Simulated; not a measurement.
# Band gap of As (buckled honeycomb monolayer) from density functionals to GW, part 2 of 2

What gap does each level of theory give for As (buckled honeycomb monolayer), and in what time?

Density functionals, hybrids and G0W0, plane waves, PAW. Known limits of the many-body steps: finite bands, screening cutoff and k mesh; no spin-orbit coupling in G0W0; screening cutoff under 40 eV in some runs; crude mesh.

So far. Step 5 (PBE0 on the 6×6×1 mesh): Over mesh and listed points the gap is 2.800 eV, from k = Γ to k = (0.000, 0.333, 0.000). The least direct gap found is 3.587 eV, at k = Γ. PBE0 against HSE06: 2.800 − 2.146 = +0.654 eV, with the same mesh, files and cutoff, and both edges at the same k points. Step 6 (G0W0@PBEsol, 6×6×1 mesh, 548 empty bands, screening to …): Over all 7 irreducible mesh points the G0W0 gap is 2.397 eV, from k = Γ to k = (0.000, 0.333, 0.000).

In doubt: masses and optical values from hybrid runs of this build are listed as unsure (step 7), which bears on the screening that GW takes from such a start.

**7. G0W0@HSE06, 6×6×1 mesh, 254 empty bands, screening to 54 eV, PAW set soft_1 files**

This step: G0W0 on HSE06, plane waves, PAW; PAW set soft_1.

The input, input.yaml:

```yaml
crystal:
  lattice:
    - [3.5443329079, 0.0, 0.0]
    - [-1.7721664539, 3.0694823377, 0.0]
    - [0.0, 0.0, 26.0]
  atoms:
    - { symbol: As, position: [0.3333333333, 0.6666666667, 0.4732851741] }
    - { symbol: As, position: [0.6666666667, 0.3333333333, 0.5267148259] }
  periodic: [true, true, false]
kpoints:
  mp_grid: { grid: [6, 6, 1] }
hamiltonian:
  xc: hse06
  pseudopotentials: { kind: paw, paw: { folder: soft_1 } }
scf:
  occupations: { method: fixed }
gw:
  n_empty_bands: 254
  ecut_chi: 54.0
  qp_bands: [v2, c2]
  qp_kpoints: band_edges
  screening: { model: contour_deformation }
```

Run with:

```
$ dft run input.yaml --threads 4 --pin off --max-ram 17510MiB --backend cpu --events-out ev --progress --plain --runs-dir out
```

Numbers of over 12 decimals in the logs are rounded to 6 here.

The program printed:

```text
[...]
Crystal: 2 atoms, lattice volume = 282.861 Å³
Basis set: ecut = 420 eV, 5469 PW (Γ)
Bands: 19, of which v1, the nominal top of the filled ones, is band 15 counted from 1 (14 counted from 0)
Symmetry: 12 space group operations
[...]
k-points: 7 of 36
[...]
SCF iter   4: F=-9712.240997 eV  HF=-9712.240989 eV  |F-HF|=8.20e-6  |Δ(HF+E_count)|=   8.70e-4  Δρ=3.64e-4  dr2=1.19e-4  ethr=1.73e-6  ⟨swp⟩=4.6  Hψ=484  notcnv=0  defer=1
[...]
1    16     -2.6945    -8.8796    -3.1351   -12.5854  0.7739    -2.1171    -2.1238  root
     1    17     -0.6753    -6.1760    -2.8590    -9.4282  0.7874    -0.2807    -0.2821  root
[...]
6    14     -8.0492   -15.8954     1.8545   -13.8919  0.7342    -8.1989    -8.1982  root
     6    15     -8.0492   -15.8954     1.8545   -13.8919  0.7342    -8.1989    -8.1982  root
     6    16     -3.2168    -7.2796    -2.9649   -10.6906  0.7759    -2.7668    -2.7707  root
     6    17     -0.2419    -7.2780    -3.6168   -11.3031  0.7438     0.1701     0.1665  root
[key lines of the parts left out:]
Free energy (F): -9714.493047 eV
Fermi energy:    -5.674768 eV
```

The job ended after 3.4 min (4 threads of Arm Neoverse V1, shared host; peak memory 3 GiB; 13 min of CPU time).

Numbers from this step:

```yaml
bands_summed: 269
plane_waves_in_the_screening_matrix: 259
g0w0_gap_over_the_corrected_points: 2.698 eV
k_of_the_valence_top: 0, 0, 0
k_of_the_conduction_bottom: 0, 0.3333, 0
starting_gap_on_the_mesh: 2.146 eV
z_at_the_valence_top: 0.7727
z_at_the_conduction_bottom: 0.7819
least_direct_g0w0_gap_over_the_corrected_points: 3.659 eV
```

Over all 7 irreducible mesh points the G0W0 gap is 2.698 eV, from k = Γ to k = (0.000, 0.333, 0.000). The HSE06 gap of this run on the mesh is 2.146 eV. The two states that bound the G0W0 gap lie that far apart at the start, so the correction of the gap is 2.698 − 2.146 = +0.552 eV. G0W0@HSE06 against G0W0@PBEsol with 269 bands (a further run, in the table below): 2.698 − 2.247 = +0.451 eV, with the same mesh, files and cutoffs, and both edges at the same k points.

**8. The ladder**

Each gap is the least one over the points named; times are wall times on shared hosts, not benchmarks. A G0W0 time includes the run's own self-consistent start. Runs with listed points see these and the mesh alone, so an edge that moves elsewhere is missed. Rows marked * are further runs, not shown as steps, whose inputs differ from the G0W0 step on the same start in the columns given; solver thresholds can differ too.

| level | mesh | files, cutoff | bands summed, screening | points | gap (eV) | valence top | conduction bottom | least direct gap (eV) | time |
| --- | --- | --- | --- | --- | --- | --- | --- | --- | --- |
| PBEsol | 6×6×1 | soft_1 PAW, 420 eV | - | mesh and path | 1.476 | Γ | (0.300, 0.000, 0.000) | 2.082 | 2.1 s |
| PBEsol+SOC | 9×9×1 | soft_1 PAW, 420 eV | - | mesh and path | 1.351 | Γ | (0.300, 0.000, 0.000) | 1.949 | 20 s |
| HSE06 | 6×6×1 | soft_1 PAW, 420 eV | - | mesh and listed points | 2.146 | Γ | (0.000, 0.333, 0.000) | 2.941 | 42 s |
| PBE0 | 6×6×1 | soft_1 PAW, 420 eV | - | mesh and listed points | 2.800 | Γ | (0.000, 0.333, 0.000) | 3.587 | 41 s |
| G0W0@PBEsol* | 6×6×1 | soft_1 PAW, 420 eV | 105, 27 eV | all 7 irreducible mesh points | 2.088 | Γ | (0.000, 0.333, 0.000) | 3.014 | 13 s |
| G0W0@PBEsol* | 6×6×1 | soft_1 PAW, 420 eV | 269, 54 eV | all 7 irreducible mesh points | 2.247 | Γ | (0.000, 0.333, 0.000) | 3.127 | 45 s |
| G0W0@PBEsol | 6×6×1 | soft_1 PAW, 420 eV | 563, 90 eV | all 7 irreducible mesh points | 2.397 | Γ | (0.000, 0.333, 0.000) | 3.221 | 3.6 min |
| G0W0@PBEsol* | 6×6×1 | soft_1 PAW, 420 eV | 1022, 135 eV | all 7 irreducible mesh points | 2.451 | Γ | (0.000, 0.333, 0.000) | 3.227 | 17 min |
| G0W0@PBEsol* | 9×9×1 | soft_1 PAW, 420 eV | 269, 54 eV | 10 of 12 irreducible mesh points | 2.329 | Γ | (0.000, 0.333, 0.000) | 3.204 | 2.3 min |
| G0W0@PBEsol* | 3×3×1 | soft_1 PAW, 420 eV | 269, 54 eV | all 3 irreducible mesh points | 1.848 | Γ | (0.000, 0.333, 0.000) | 2.739 | 10 s |
| G0W0@HSE06 | 6×6×1 | soft_1 PAW, 420 eV | 269, 54 eV | all 7 irreducible mesh points | 2.698 | Γ | (0.000, 0.333, 0.000) | 3.659 | 3.4 min |

**9. What came out**

- PBEsol, over mesh and path: 1.476 eV
- PBEsol+SOC, over mesh and path: 1.351 eV
- HSE06, over mesh and listed points: 2.146 eV
- PBE0, over mesh and listed points: 2.800 eV
- G0W0@PBEsol (563 bands, 6×6×1), over all 7 irreducible mesh points: 2.397 eV
- G0W0@HSE06, over all 7 irreducible mesh points: 2.698 eV
- known limits: finite bands, screening cutoff and k mesh; no spin-orbit coupling in G0W0; screening cutoff under 40 eV in some runs; crude mesh

What this shows: The rows run from 1.351 eV (PBEsol+SOC) to 2.800 eV (PBE0). They differ in mesh, bands and screening cutoff of G0W0 and the points over which the gap was sought as well as in level, so only pairs that share these are like for like. PBE0 against HSE06: 2.800 − 2.146 = +0.654 eV, with the same mesh, files and cutoff, and both edges at the same k points. G0W0@HSE06 against G0W0@PBEsol with 269 bands: 2.698 − 2.247 = +0.451 eV, with the same mesh, files and cutoffs, and both edges at the same k points. G0W0@PBEsol (563 bands, 6×6×1) moves the gap of its own start on the mesh by 2.397 − 1.480 = +0.917 eV, between the same two levels. Over mesh and path, PBEsol puts the conduction bottom at k = (0.300, 0.000, 0.000), where no G0W0 correction was computed. The G0W0 gap over the whole zone is therefore not known from this run; at its settings it can only be equal to or under the 2.397 eV found, and no correction is carried over from another point. For the start itself the gap is 1.476 eV over mesh and path and 1.480 eV on the mesh of the G0W0 run. G0W0@HSE06 moves the gap of its own start on the mesh by 2.698 − 2.146 = +0.552 eV, between the same two levels. Both edges that HSE06 shows over mesh and listed points lie at k points where levels were corrected. Levels at other points were not corrected, so a lower G0W0 gap elsewhere in the zone is not ruled out. What spin-orbit coupling does to the G0W0 levels was not computed, so no sum with the G0W0 gap is formed. For G0W0@PBEsol: from 105 bands and 27 eV to 1022 bands and 135 eV the gap moves by 2.451 − 2.088 = +0.363 eV (rung by rung 2.088, 2.247, 2.397, 2.451 eV); bands and screening cutoff rise together, so their parts are not told apart. A line in one over the bands through the two highest rungs gives 2.451 + (2.451 − 2.397) × 563 / (1022 − 563) = 2.517 eV, and through the pair below 2.397 + (2.397 − 2.247) × 269 / (563 − 269) = 2.534 eV. The two agree within 0.03 eV and the same two states bound the gap in each rung, so 2.517 eV is taken as an estimate of the limit on this mesh. The other G0W0 rows are shown at one basis each (269 bands), so their distance from the limit is not known here. With the 9×9×1 mesh in place of the 6×6×1 mesh and all else as in the G0W0@PBEsol row with 269 bands, the gap differs by 2.329 − 2.247 = +0.082 eV, and that of the start by 1.484 − 1.480 = +0.004 eV. With the 3×3×1 mesh in place of the 6×6×1 mesh and all else as in the G0W0@PBEsol row with 269 bands, the gap differs by 1.848 − 2.247 = −0.399 eV, and that of the start by 1.434 − 1.480 = −0.046 eV. The G0W0 runs are scalar-relativistic. G0W0 is shown with one set of atomic data (soft_1 PAW), so the error from the files is not known here. A screening cutoff under 40 eV is crude: G0W0@PBEsol with 105 bands at 27 eV. The 3×3×1 mesh is crude for this cell: the images of its supercell lie only 11 Å apart.

[Paths, hosts, dates, memory and timing lines, banners, echoed tables and standing remarks are left out of the program output.]

[Logs are printed without paths, hosts, clocks, repeated set-up lines and the standing remarks that a program may print on its own settings, such as how far it seeks lower states.]

[Runs of the session that timed out or met a known fault of the program may be left out.]

[Cells called generated may have been cut or substituted from an entry of the Crystallography Open Database or the Materials Project.]

[Hosts, paths, dates, database ids (printed as entryN), source tags and the programs' standing remarks are cut or masked in the printed files.]
